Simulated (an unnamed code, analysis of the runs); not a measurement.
# From contact to tunnelling in a linear P chain, part 2 of 3

Wanted: the passage from contact to tunnelling in a linear P chain.

unnamed code; DFT PBE, plane waves, PAW; relaxation of a chain's period (the session's first sound run).

So far, conductance of the junction (G₀): step 4 (transmission between the leads, stretch of the bond -0.2 Å) 2.89; step 5 (stretch of the bond 0.3 Å) 2.72.

**6. Landauer integrals**

This step: Landauer integrals over the computed T(E), interpolated linearly between its energies (analysis of the runs above).

Conductance and thermopower are moments of T(E) over the thermal window; sliding the window along E stands for a gate that leaves T(E) rigid.

This step gave:

- conductance at 300 K, interpolated from T(E): 2.721 G₀
- thermopower at 300 K: -0.2328 μV/K
- Lorenz number over L0: 0.9981

T(E) held rigid; rough near sharp steps of T(E). The conductance at 300 K by shift of the leads' level:

```
shift of the leads' level (eV)  conductance at 300 K (G₀)
                         -1.65                       2.09
                         -1.55                       2.11
                         -1.40                       2.18
                         -1.30                       2.25
                         -1.20                       2.31
                         -1.10                       2.36
                         -0.95                       2.43
                         -0.85                       2.46
                         -0.75                       2.49
                         -0.65                       2.52
                         -0.50                       2.57
                         -0.40                       2.61
                         -0.30                       2.65
                         -0.15                       2.70
                         -0.05                       2.71
                          0.05                       2.72
                          0.15                       2.72
                          0.30                       2.70
                          0.40                       2.68
                          0.50                       2.66
                          0.65                       2.63
                          0.75                       2.61
                          0.85                       2.60
                          0.95                       2.60
                          1.10                       2.60
                          1.20                       2.61
                          1.30                       2.62
                          1.40                       2.62
                          1.55                       2.63
                          1.65                       2.63
```

T(E) held rigid; rough near sharp steps of T(E). The thermopower at 300 K by shift of the leads' level:

```
shift of the leads' level (eV)  thermopower at 300 K (μV/K)
                         -1.65                       -0.694
                         -1.55                        -1.21
                         -1.40                        -1.92
                         -1.30                        -2.05
                         -1.20                        -1.88
                         -1.10                        -1.55
                         -0.95                        -1.07
                         -0.85                       -0.909
                         -0.75                       -0.889
                         -0.65                       -0.965
                         -0.50                        -1.09
                         -0.40                        -1.09
                         -0.30                       -0.977
                         -0.15                       -0.648
                         -0.05                       -0.374
                          0.05                      -0.0941
                          0.15                        0.166
                          0.30                        0.476
                          0.40                        0.600
                          0.50                        0.637
                          0.65                        0.529
                          0.75                        0.374
                          0.85                        0.190
                          0.95                       0.0144
                          1.10                       -0.172
                          1.20                       -0.222
                          1.30                       -0.210
                          1.40                       -0.149
                          1.55                      0.00312
                          1.65                        0.118
```

The two levels move by half the bias each and T(E) is held rigid. Table of current from the zero-bias T(E) by bias:

```
bias (V)  current from the zero-bias T(E) (μA)
   0.000                                     0
   0.100                                  21.1
   0.200                                  42.1
   0.300                                  63.1
   0.400                                  84.1
   0.500                                   105
   0.600                                   126
   0.700                                   146
   0.800                                   167
   0.900                                   188
   1.000                                   208
   1.100                                   228
   1.200                                   248
   1.300                                   268
   1.400                                   288
   1.500                                   308
   1.600                                   328
   1.700                                   347
   1.800                                   367
   1.900                                   386
   2.000                                   406
```

By hand, Mott's formula: S = −(π²k²T/3e) d ln T/dE, and π²k²T/3e = 7.33 μV/K × eV at 300 K. The computed T is 2.71 at -0.075 eV and 2.73 at +0.065 eV, so d ln T/dE ≈ 0.0337 per eV and S ≈ -0.247 μV/K, against -0.233 from the integrals.

The thermopower is -0.233 μV/K. The Lorenz ratio is 1.00, where the Wiedemann-Franz law gives 1. Moving the level by up to 0.1 eV either way gives -0.51 to 0.040 μV/K.

**7. Transmission, stretch of the bond 0.7 Å**

This step: DFT PBE, plane waves, PAW; transmission of a junction in a chain (unnamed code).

The bond is now opened by 0.7 Å, the other bonds kept.

The cell differs from the one that the last finished run ended in (c 31.799 → 32.199 Å).

input.yaml reads:

```yaml
crystal:
  lattice:
    - [7.5, 0.0, 0.0]
    - [0.0, 7.5, 0.0]
    - [0.0, 0.0, 32.1994033053]
  atoms:
    - { symbol: P, position: [0.5, 0.5, 0.0] }
    - { symbol: P, position: [0.5, 0.5, 0.065217364] }
    - { symbol: P, position: [0.5, 0.5, 0.130434729] }
    - { symbol: P, position: [0.5, 0.5, 0.195652093] }
    - { symbol: P, position: [0.5, 0.5, 0.260869458] }
    - { symbol: P, position: [0.5, 0.5, 0.326086822] }
    - { symbol: P, position: [0.5, 0.5, 0.391304187] }
    - { symbol: P, position: [0.5, 0.5, 0.478261084] }
    - { symbol: P, position: [0.5, 0.5, 0.543478449] }
    - { symbol: P, position: [0.5, 0.5, 0.608695813] }
    - { symbol: P, position: [0.5, 0.5, 0.673913178] }
    - { symbol: P, position: [0.5, 0.5, 0.739130542] }
    - { symbol: P, position: [0.5, 0.5, 0.804347907] }
    - { symbol: P, position: [0.5, 0.5, 0.869565271] }
    - { symbol: P, position: [0.5, 0.5, 0.934782636] }
kpoints:
  mp_grid: { grid: [1, 1, 4] }
scf:
  occupations: { method: fermi_dirac, width: 0.05 }
hamiltonian:
  xc: pbe
output:
  transmission:
    e_range: [-2, 2]
    de: 0.035
    kmesh: [1, 1]
    reduced_basis: true
    leads: [[14, 0]]
  dos: { projected: true, e_range: [-4, 3] }
  write_potential: true
  write_density: true
  volumetric_format: npy
```

Launch:

```
$ dft run input.yaml --threads 4 --pin off --max-ram 8192MiB --backend cpu --events-out ev --progress --plain --runs-dir out
```

The job ended after 12 s (4 threads of Intel Xeon Gold 6455B (Sapphire Rapids), shared host; peak memory 2.2 GiB; 44 s of CPU time).

Transmission, one spin against energy, zero at the Fermi level:

```
energy (eV)  transmission, one spin
     -2.000                   0.733
     -1.790                   0.811
     -1.615                   0.826
     -1.405                   0.863
     -1.195                   0.952
     -0.985                    1.06
     -0.810                    1.15
     -0.600                    1.25
     -0.390                    1.38
     -0.215                    1.52
     -0.005                    1.66
      0.135                    1.69
      0.205                    1.69
      0.415                    1.62
      0.590                    1.54
      0.800                    1.48
      1.010                    1.47
      1.185                    1.49
      1.395                    1.53
      1.605                    1.55
      1.815                    1.53
```

The conductance is 1.66 G₀, with 3 channels a spin open in the lead. The conductance is 0.61 times that of the last run that gave one. The lead's Hamiltonian steps by 50.8 meV, which the program calls too much for a lead.

**8. Transmission between the leads, stretch of the bond 1.2 Å**

The bond is now opened by 1.2 Å, the other bonds kept.

The cell differs from the one that the last finished run ended in (c 32.199 → 32.699 Å).

input.yaml, the sections that differ from step 7:

```yaml
crystal:
  lattice:
    - [7.5, 0.0, 0.0]
    - [0.0, 7.5, 0.0]
    - [0.0, 0.0, 32.6994033053]
  atoms:
    - { symbol: P, position: [0.5, 0.5, 0.0] }
    - { symbol: P, position: [0.5, 0.5, 0.064220139] }
    - { symbol: P, position: [0.5, 0.5, 0.128440278] }
    - { symbol: P, position: [0.5, 0.5, 0.192660417] }
    - { symbol: P, position: [0.5, 0.5, 0.256880555] }
    - { symbol: P, position: [0.5, 0.5, 0.321100694] }
    - { symbol: P, position: [0.5, 0.5, 0.385320833] }
    - { symbol: P, position: [0.5, 0.5, 0.486238889] }
    - { symbol: P, position: [0.5, 0.5, 0.550459028] }
    - { symbol: P, position: [0.5, 0.5, 0.614679167] }
    - { symbol: P, position: [0.5, 0.5, 0.678899306] }
    - { symbol: P, position: [0.5, 0.5, 0.743119445] }
    - { symbol: P, position: [0.5, 0.5, 0.807339583] }
    - { symbol: P, position: [0.5, 0.5, 0.871559722] }
    - { symbol: P, position: [0.5, 0.5, 0.935779861] }
# kpoints, scf, hamiltonian, output: as in step 7
```

Elapsed: 14 s, on 4 threads; peak memory 2.3 GiB.

Table of transmission, one spin by energy, zero at the Fermi level:

```
energy (eV)  transmission, one spin
     -2.000                   0.206
     -1.790                   0.230
     -1.615                   0.239
     -1.405                   0.252
     -1.195                   0.276
     -0.985                   0.309
     -0.810                   0.339
     -0.600                   0.377
     -0.390                   0.431
     -0.215                   0.493
     -0.005                   0.571
      0.205                   0.608
      0.240                   0.608
      0.415                   0.589
      0.590                   0.560
      0.800                   0.538
      1.010                   0.539
      1.185                   0.555
      1.395                   0.581
      1.605                   0.602
      1.815                   0.608
```

The conductance is 0.572 G₀, with 3 channels a spin open in the lead. The conductance is 0.34 times that of the last run that gave one. The lead's Hamiltonian steps by 55.2 meV, which the program calls too much for a lead. The largest term of the program's error estimate is 6 %.

**9. Transmission, stretch of the bond 1.8 Å**

The bond is now opened by 1.8 Å, the other bonds kept.

The cell differs from the one that the last finished run ended in (c 32.699 → 33.299 Å).

input.yaml reads:

```yaml
crystal:
  lattice:
    - [7.5, 0.0, 0.0]
    - [0.0, 7.5, 0.0]
    - [0.0, 0.0, 33.2994033053]
  atoms:
    - { symbol: P, position: [0.5, 0.5, 0.0] }
    - { symbol: P, position: [0.5, 0.5, 0.063062998] }
    - { symbol: P, position: [0.5, 0.5, 0.126125997] }
    - { symbol: P, position: [0.5, 0.5, 0.189188995] }
    - { symbol: P, position: [0.5, 0.5, 0.252251994] }
    - { symbol: P, position: [0.5, 0.5, 0.315314992] }
    - { symbol: P, position: [0.5, 0.5, 0.378377991] }
    - { symbol: P, position: [0.5, 0.5, 0.495496012] }
    - { symbol: P, position: [0.5, 0.5, 0.558559011] }
    - { symbol: P, position: [0.5, 0.5, 0.621622009] }
    - { symbol: P, position: [0.5, 0.5, 0.684685008] }
    - { symbol: P, position: [0.5, 0.5, 0.747748006] }
    - { symbol: P, position: [0.5, 0.5, 0.810811005] }
    - { symbol: P, position: [0.5, 0.5, 0.873874003] }
    - { symbol: P, position: [0.5, 0.5, 0.936937002] }
kpoints:
  mp_grid: { grid: [1, 1, 4] }
scf:
  occupations: { method: fermi_dirac, width: 0.05 }
hamiltonian:
  xc: pbe
output:
  transmission:
    e_range: [-2, 2]
    de: 0.035
    kmesh: [1, 1]
    reduced_basis: true
    leads: [[14, 0]]
  dos: { projected: true, e_range: [-4, 3] }
  write_potential: true
  write_density: true
  volumetric_format: npy
  elf: true
```

Elapsed: 14 s, on 4 threads; peak memory 2.3 GiB.

The conductance is 0.128 G₀, with 3 channels a spin open in the lead. The conductance is 0.22 times that of the last run that gave one. The lead's Hamiltonian steps by 52.0 meV, which the program calls too much for a lead. The largest term of the program's error estimate is 7 %.

**10. Conductance and thermopower from T(E)**

This step: Landauer integrals over the computed T(E), interpolated linearly between its energies (analysis of the runs above).

Numbers from this step:

- conductance at 300 K, interpolated from T(E): 0.1280 G₀
- thermopower at 300 K: -4.736 μV/K
- Lorenz number over L0: 0.9942

T(E) held rigid; rough near sharp steps of T(E). Conductance at 300 K against shift of the leads' level:

shift of the leads' level (eV), conductance at 300 K (G₀) and a bar from the least value:
```
    -1.65      0.048 
    -1.55      0.049 
    -1.40      0.052 #
    -1.30      0.055 ##
    -1.20      0.058 ##
    -1.10      0.061 ###
    -0.95      0.066 ####
    -0.85      0.070 #####
    -0.75      0.075 ######
    -0.65      0.079 #######
    -0.50      0.087 #########
    -0.40      0.094 ###########
    -0.30      0.101 ############
    -0.15      0.114 ################
    -0.05      0.124 ##################
     0.05      0.132 ####################
     0.15      0.138 #####################
     0.30      0.142 ######################
     0.40      0.142 ######################
     0.50      0.141 ######################
     0.65      0.140 ######################
     0.75      0.140 ######################
     0.85      0.141 ######################
     0.95      0.143 ######################
     1.10      0.148 #######################
     1.20      0.153 #########################
     1.30      0.158 ##########################
     1.40      0.163 ###########################
     1.55      0.171 #############################
     1.65      0.176 ##############################
```

T(E) held rigid; rough near sharp steps of T(E). Thermopower at 300 K against shift of the leads' level:

shift of the leads' level (eV), thermopower at 300 K (μV/K) and a bar from the least value:
```
    -1.65      -2.52 ################
    -1.55      -2.53 ################
    -1.40      -3.09 #############
    -1.30      -3.56 ###########
    -1.20      -3.95 #########
    -1.10      -4.21 ########
    -0.95      -4.30 ########
    -0.85      -4.25 ########
    -0.75      -4.26 ########
    -0.65      -4.42 #######
    -0.50      -4.99 ####
    -0.40      -5.49 ##
    -0.30      -5.91 
    -0.15      -5.94 
    -0.05      -5.28 ###
     0.05      -4.07 #########
     0.15      -2.54 ################
     0.30      -0.48 #########################
     0.40       0.33 #############################
     0.50       0.59 ##############################
     0.65       0.23 ############################
     0.75      -0.27 ##########################
     0.85      -0.83 #######################
     0.95      -1.38 #####################
     1.10      -2.05 ##################
     1.20      -2.35 #################
     1.30      -2.48 ################
     1.40      -2.45 ################
     1.55      -2.14 #################
     1.65      -1.83 ###################
```

The two levels move by half the bias each and T(E) is held rigid. Table of current from the zero-bias T(E) by bias:

```
bias (V)  current from the zero-bias T(E) (μA)
   0.000                                     0
   0.100                                 0.991
   0.200                                  1.98
   0.300                                  2.96
   0.400                                  3.93
   0.500                                  4.90
   0.600                                  5.85
   0.700                                  6.78
   0.800                                  7.70
   0.900                                  8.61
   1.000                                  9.50
   1.100                                  10.4
   1.200                                  11.2
   1.300                                  12.1
   1.400                                  12.9
   1.500                                  13.8
   1.600                                  14.6
   1.700                                  15.4
   1.800                                  16.2
   1.900                                  17.0
   2.000                                  17.9
```

The thermopower is -4.74 μV/K. The Lorenz ratio is 0.99, where the Wiedemann-Franz law gives 1. Moving the level by up to 0.1 eV either way gives -5.7 to -3.3 μV/K.

**11. Transmission between the leads, stretch of the bond 2.5 Å**

This step: DFT PBE, plane waves, PAW; transmission of a junction in a chain (unnamed code).

The bond is now opened by 2.5 Å, the other bonds kept.

The cell differs from the one that the last finished run ended in (c 33.299 → 33.999 Å).

input.yaml reads:

```yaml
crystal:
  lattice:
    - [7.5, 0.0, 0.0]
    - [0.0, 7.5, 0.0]
    - [0.0, 0.0, 33.9994033053]
  atoms:
    - { symbol: P, position: [0.5, 0.5, 0.0] }
    - { symbol: P, position: [0.5, 0.5, 0.06176462] }
    - { symbol: P, position: [0.5, 0.5, 0.12352924] }
    - { symbol: P, position: [0.5, 0.5, 0.18529386] }
    - { symbol: P, position: [0.5, 0.5, 0.247058479] }
    - { symbol: P, position: [0.5, 0.5, 0.308823099] }
    - { symbol: P, position: [0.5, 0.5, 0.370587719] }
    - { symbol: P, position: [0.5, 0.5, 0.505883041] }
    - { symbol: P, position: [0.5, 0.5, 0.567647661] }
    - { symbol: P, position: [0.5, 0.5, 0.629412281] }
    - { symbol: P, position: [0.5, 0.5, 0.691176901] }
    - { symbol: P, position: [0.5, 0.5, 0.752941521] }
    - { symbol: P, position: [0.5, 0.5, 0.81470614] }
    - { symbol: P, position: [0.5, 0.5, 0.87647076] }
    - { symbol: P, position: [0.5, 0.5, 0.93823538] }
kpoints:
  mp_grid: { grid: [1, 1, 4] }
scf:
  occupations: { method: fermi_dirac, width: 0.05 }
hamiltonian:
  xc: pbe
output:
  transmission:
    e_range: [-2, 2]
    de: 0.035
    kmesh: [1, 1]
    reduced_basis: true
    leads: [[14, 0]]
  dos: { projected: true, e_range: [-4, 3] }
  write_potential: true
  write_density: true
  volumetric_format: npy
```

Elapsed: 15 s, on 4 threads; peak memory 2.3 GiB.

Transmission, one spin against energy, zero at the Fermi level:

```
energy (eV)  transmission, one spin
     -2.000                 0.00551
     -1.895                 0.00593
     -1.790                 0.00634
     -1.685                 0.00670
     -1.615                 0.00694
     -1.510                 0.00731
     -1.405                 0.00773
     -1.300                 0.00820
     -1.195                 0.00876
     -1.090                 0.00938
     -0.985                  0.0101
     -0.915                  0.0106
     -0.810                  0.0113
     -0.705                  0.0122
     -0.600                  0.0131
     -0.495                  0.0142
     -0.390                  0.0154
     -0.285                  0.0168
     -0.215                  0.0179
     -0.110                  0.0196
     -0.005                  0.0214
      0.100                  0.0230
      0.205                  0.0243
      0.310                  0.0252
      0.415                  0.0258
      0.485                  0.0261
      0.590                  0.0267
      0.695                  0.0273
      0.800                  0.0281
      0.905                  0.0291
      1.010                  0.0303
      1.115                  0.0318
      1.185                  0.0329
      1.290                  0.0346
      1.395                  0.0366
      1.500                  0.0386
      1.605                  0.0406
      1.710                  0.0427
      1.815                  0.0448
      1.885                  0.0462
```

The conductance is 0.0215 G₀, with 3 channels a spin open in the lead. The conductance is 0.17 times that of the last run that gave one. The lead's Hamiltonian steps by 49.9 meV, which the program calls too much for a lead. The largest term of the program's error estimate is 9 %.

[end of part 2 of 3]

[Logs are printed without paths, hosts, clocks, repeated set-up lines and the standing remarks that a program may print on its own settings, such as how far it seeks lower states.]

[Hosts, paths, dates, database ids (printed as entryN), source tags and the programs' standing remarks are cut or masked in the printed files.]
